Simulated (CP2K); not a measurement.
# Near-edge X-ray absorption of dimethyl sulfone by TDDFT, part 2 of 2

Aim: the absorption lines of gas-phase dimethyl sulfone (C K edge), atom by atom, and how they depend on functional, basis and the core-level correction.

CP2K 2026.2; core excitations of dimethyl sulfone by linear-response TDDFT with core-valence separation.

So far. Step 4 (GW2X correction, C K edge): Against PBEh(45%) in aug-cc-pVDZ, the leading line moves by +6.08 eV, to 290.45 eV. Step 5 (Another functional, C K edge): Against PBEh(45%) in aug-cc-pVDZ, the leading line moves by -13.94 eV, to 270.43 eV; the strength of C1's goes from 0.0403 to 0.0025, so the two may not be the same state. The next line of C1 over the strength cut lies 0.09 eV higher, against 0.39.

## 6. Another basis, C K edge

Level of this step: core excitations by linear-response TDDFT with core-valence separation, all-electron GAPW, PBEh(45%) (CP2K).

Changed: basis from aug-cc-pVDZ to pc-2.

run.inp reads:

```
&GLOBAL
  PROJECT mol
  RUN_TYPE ENERGY
  PRINT_LEVEL LOW
  PREFERRED_DIAG_LIBRARY SCALAPACK
&END GLOBAL
&FORCE_EVAL
  &DFT
    BASIS_SET_FILE_NAME EMSL_BASIS_SETS
    POTENTIAL_FILE_NAME POTENTIAL
    AUTO_BASIS RI_XAS MEDIUM
    CHARGE 0
    &MGRID
      CUTOFF 300
      REL_CUTOFF 50
      NGRIDS 5
    &END MGRID
    &QS
      METHOD GAPW
    &END QS
    &POISSON
      PERIODIC NONE
      PSOLVER WAVELET
    &END POISSON
    &SCF
      SCF_GUESS ATOMIC
      EPS_SCF 1.0E-07
      MAX_SCF 60
    &END SCF
    &XC
      &XC_FUNCTIONAL
        &HYB_GGA_XC_PBEH
          _BETA 0.45
        &END HYB_GGA_XC_PBEH
      &END XC_FUNCTIONAL
      &HF
        FRACTION 0.45
        &MEMORY
          MAX_MEMORY 6000
        &END MEMORY
      &END HF
    &END XC
    &XAS_TDP
      &DONOR_STATES
        DEFINE_EXCITED BY_INDEX
        ATOM_LIST 1
        STATE_TYPES 1s
        N_SEARCH 9
        LOCALIZE
      &END DONOR_STATES
      TAMM_DANCOFF T
      N_EXCITED 30
      GRID C 150 200
      &KERNEL
        RI_REGION 3
        &XC_FUNCTIONAL
          &HYB_GGA_XC_PBEH
            _BETA 0.45
          &END HYB_GGA_XC_PBEH
        &END XC_FUNCTIONAL
        &EXACT_EXCHANGE
          FRACTION 0.45
        &END EXACT_EXCHANGE
      &END KERNEL
    &END XAS_TDP
    &LOCALIZE
    &END LOCALIZE
  &END DFT
  &SUBSYS
    &CELL
      ABC 13 13 13
      PERIODIC NONE
    &END CELL
    &TOPOLOGY
      &CENTER_COORDINATES
      &END CENTER_COORDINATES
    &END TOPOLOGY
    &COORD
      C     1.310187    0.612371   -0.032383
      S     0.078554   -0.611136   -0.477476
      C    -1.376571   -0.097037    0.432862
      O     0.507691   -1.891530    0.059517
      O    -0.204296   -0.466944   -1.896559
      H     0.974607    1.605676   -0.350850
      H     2.217236    0.327234   -0.579357
      H     1.491905    0.573028    1.047348
      H    -2.154548   -0.827644    0.179548
      H    -1.679886    0.905095    0.109978
      H    -1.164879   -0.129114    1.507373
    &END COORD
    &KIND C
      BASIS_SET pc-2
      POTENTIAL ALL
    &END KIND
    &KIND S
      BASIS_SET pc-2
      POTENTIAL ALL
    &END KIND
    &KIND O
      BASIS_SET pc-2
      POTENTIAL ALL
    &END KIND
    &KIND H
      BASIS_SET pc-2
      POTENTIAL ALL
    &END KIND
  &END SUBSYS
&END FORCE_EVAL
```

On the command line:

```
> OMP_NUM_THREADS=4 cp2k.psmp -i run.inp -o run.out
```

Numbers of over 12 decimals in the logs are rounded to 6 here.

What it wrote:

```text
 [... SCF ...]
 Total energy:                                              -628.204617
 [...]
  # Start of calculations for donor state of type 1s for atom   1 of kind C
    The following localized MO(s) have been associated with the donor state(s)
    based on the overlap with the components of a minimal STO basis:
                                             Spin   MO index     overlap(sum)
                                                1          4          0.99818
    The next best overlap for spin 1 is 0.00000 for MO with index    1
    Mulliken population analysis retricted to the associated MO(s) yields:
                                                  Spin  MO index     charge
                                                     1         4      0.999
    Calculations done:
    First singlet XAS excitation energy (eV):                284.240406
  !===========================================================================!
  !     End of TDDFPT driven X-rays absorption spectroscopy calculations      !
  !===========================================================================!
 ENERGY| Total FORCE_EVAL ( QS ) energy [hartree]           -628.204617
```

Run time: 43 s. Hardware: 4 threads of Arm Neoverse V2, shared host; peak memory 2.8 GiB; 2.2 min of CPU time.

Against PBEh(45%) in aug-cc-pVDZ, the leading line moves by -0.13 eV, to 284.24 eV; the strength of C1's goes from 0.0403 to 0.0427. The next line of C1 over the strength cut lies 0.55 eV higher, against 0.39.

```
                             atom  energy (eV)  states  strength, one atom
C1 (bonded to S and 3 H), 2 alike       284.24       1              0.0427
                                        284.79       1              0.0043
                                        285.11       1              0.0301
                                        285.19       1              0.0227
```

## 7. A changed run, C K edge

In this try the input is made faulty on purpose, to show what that does.

run.inp reads:

```
&GLOBAL
  PROJECT mol
  RUN_TYPE ENERGY
  PRINT_LEVEL LOW
  PREFERRED_DIAG_LIBRARY SCALAPACK
&END GLOBAL
&FORCE_EVAL
  &DFT
    BASIS_SET_FILE_NAME EMSL_BASIS_SETS
    POTENTIAL_FILE_NAME POTENTIAL
    AUTO_BASIS RI_XAS MEDIUM
    CHARGE 0
    &MGRID
      CUTOFF 300
      REL_CUTOFF 50
      NGRIDS 5
    &END MGRID
    &QS
      METHOD GAPW
    &END QS
    &POISSON
      PERIODIC NONE
      PSOLVER WAVELET
    &END POISSON
    &SCF
      SCF_GUESS ATOMIC
      EPS_SCF 1.0E-07
      MAX_SCF 60
    &END SCF
    &XC
      &XC_FUNCTIONAL
        &HYB_GGA_XC_PBEH
          _BETA 0.45
        &END HYB_GGA_XC_PBEH
      &END XC_FUNCTIONAL
      &HF
        FRACTION 0.45
        &MEMORY
          MAX_MEMORY 6000
        &END MEMORY
      &END HF
    &END XC
    &XAS_TDP
      &DONOR_STATES
        DEFINE_EXCITED BY_INDEX
        ATOM_LIST 1
        STATE_TYPES 1s
        N_SEARCH 9
        LOCALIZE
      &END DONOR_STATES
      TAMM_DANCOFF T
      N_EXCITED 30
      GRID C 150 200
      &KERNEL
        RI_REGION 3
        &XC_FUNCTIONAL
          &HYB_GGA_XC_PBEH
            _BETA 0.45
          &END HYB_GGA_XC_PBEH
        &END XC_FUNCTIONAL
        &EXACT_EXCHANGE
          FRACTION 0.45
        &END EXACT_EXCHANGE
      &END KERNEL
    &END XAS_TDP
    &LOCALIZE
    &END LOCALIZE
  &END DFT
  &SUBSYS
    &CELL
      ABC 13 13 13
      PERIODIC NONE
    &END CELL
    &TOPOLOGY
      &CENTER_COORDINATES
      &END CENTER_COORDINATES
    &END TOPOLOGY
    &COORD
      C     1.310187    0.612371   -0.032383
      S     0.078554   -0.611136   -0.477476
      C    -1.376571   -0.097037    0.432862
      O     0.507691   -1.891530    0.059517
      O    -0.204296   -0.466944   -1.896559
      H     0.974607    1.605676   -0.350850
      H     2.217236    0.327234   -0.579357
      H     1.491905    0.573028    1.047348
      H    -2.154548   -0.827644    0.179548
      H    -1.679886    0.905095    0.109978
      H    -1.164879   -0.129114    1.507373
    &END COORD
    &KIND C
      BASIS_SET 3-21G*
      POTENTIAL ALL
    &END KIND
    &KIND S
      BASIS_SET 3-21G*
      POTENTIAL ALL
    &END KIND
    &KIND O
      BASIS_SET 3-21G*
      POTENTIAL ALL
    &END KIND
    &KIND H
      BASIS_SET 3-21G*
      POTENTIAL ALL
    &END KIND
  &END SUBSYS
&END FORCE_EVAL
```

What it wrote:

```text
 [... SCF ...]
 Total energy:                                              -624.864003
 [...]
  # Start of calculations for donor state of type 1s for atom   1 of kind C
    The following localized MO(s) have been associated with the donor state(s)
    based on the overlap with the components of a minimal STO basis:
                                             Spin   MO index     overlap(sum)
                                                1          4          0.99292
    The next best overlap for spin 1 is 0.00000 for MO with index    1
    Mulliken population analysis retricted to the associated MO(s) yields:
                                                  Spin  MO index     charge
                                                     1         4      0.993
    Calculations done:
    First singlet XAS excitation energy (eV):                283.486583
  !===========================================================================!
  !     End of TDDFPT driven X-rays absorption spectroscopy calculations      !
  !===========================================================================!
 ENERGY| Total FORCE_EVAL ( QS ) energy [hartree]           -624.864003
```

Elapsed: 14 s, on 4 threads; peak memory 1.4 GiB.

The input has a fault: the basis is far too small. Against PBEh(45%) in aug-cc-pVDZ, the leading line moves by -0.88 eV, to 283.49 eV; the strength of C1's goes from 0.0403 to 0.0491. The next line of C1 over the strength cut lies 1.01 eV higher, against 0.39.

```csv
atom,energy (eV),states,"strength, one atom"
"C1 (bonded to S and 3 H), 2 alike",283.49,1,0.0491
,284.50,1,0.0263
,284.55,1,0.0329
,286.63,1,0.0213
```

## 8. The C K edge level by level

```csv
level,exact exchange (%),C1 (eV)
PBE,0,270.43
PBEh(45%),45,284.37
PBEh(45%) + GW2X,45,290.45
```

Leading lines.

## 9. Results

```yaml
c_1s_ionisation_energy_pbeh_45_gw2x: C1 293.25 eV
c_k_edge_leading_lines_pbeh_45_gw2x: C1 290.45 eV
```

**Reading.** At the C K edge the leading line of C1 moves from 270.4 eV (PBE) to 284.4 eV (PBEh(45%)); with GW2X it lies at 290.4 eV (PBEh(45%)). Lines are vertical, at one geometry, with no vibrational structure. GW2X ionisation energies and lines can be off by 1 to 2 eV either way, and a good line position may hide errors that cancel. These values hold no scalar relativity, about 0.1 eV for C 1s. Rydberg lines, and the discretised continuum above threshold, depend on the basis and the box.

[Banner, clock and machine lines of the logs are left out without a mark of their own.]

[Logs are printed without paths, hosts, clocks, repeated set-up lines and the standing remarks that a program may print on its own settings, such as how far it seeks lower states.]

[Hosts, paths, dates, database ids (printed as entryN), source tags and the programs' standing remarks are cut or masked in the printed files.]
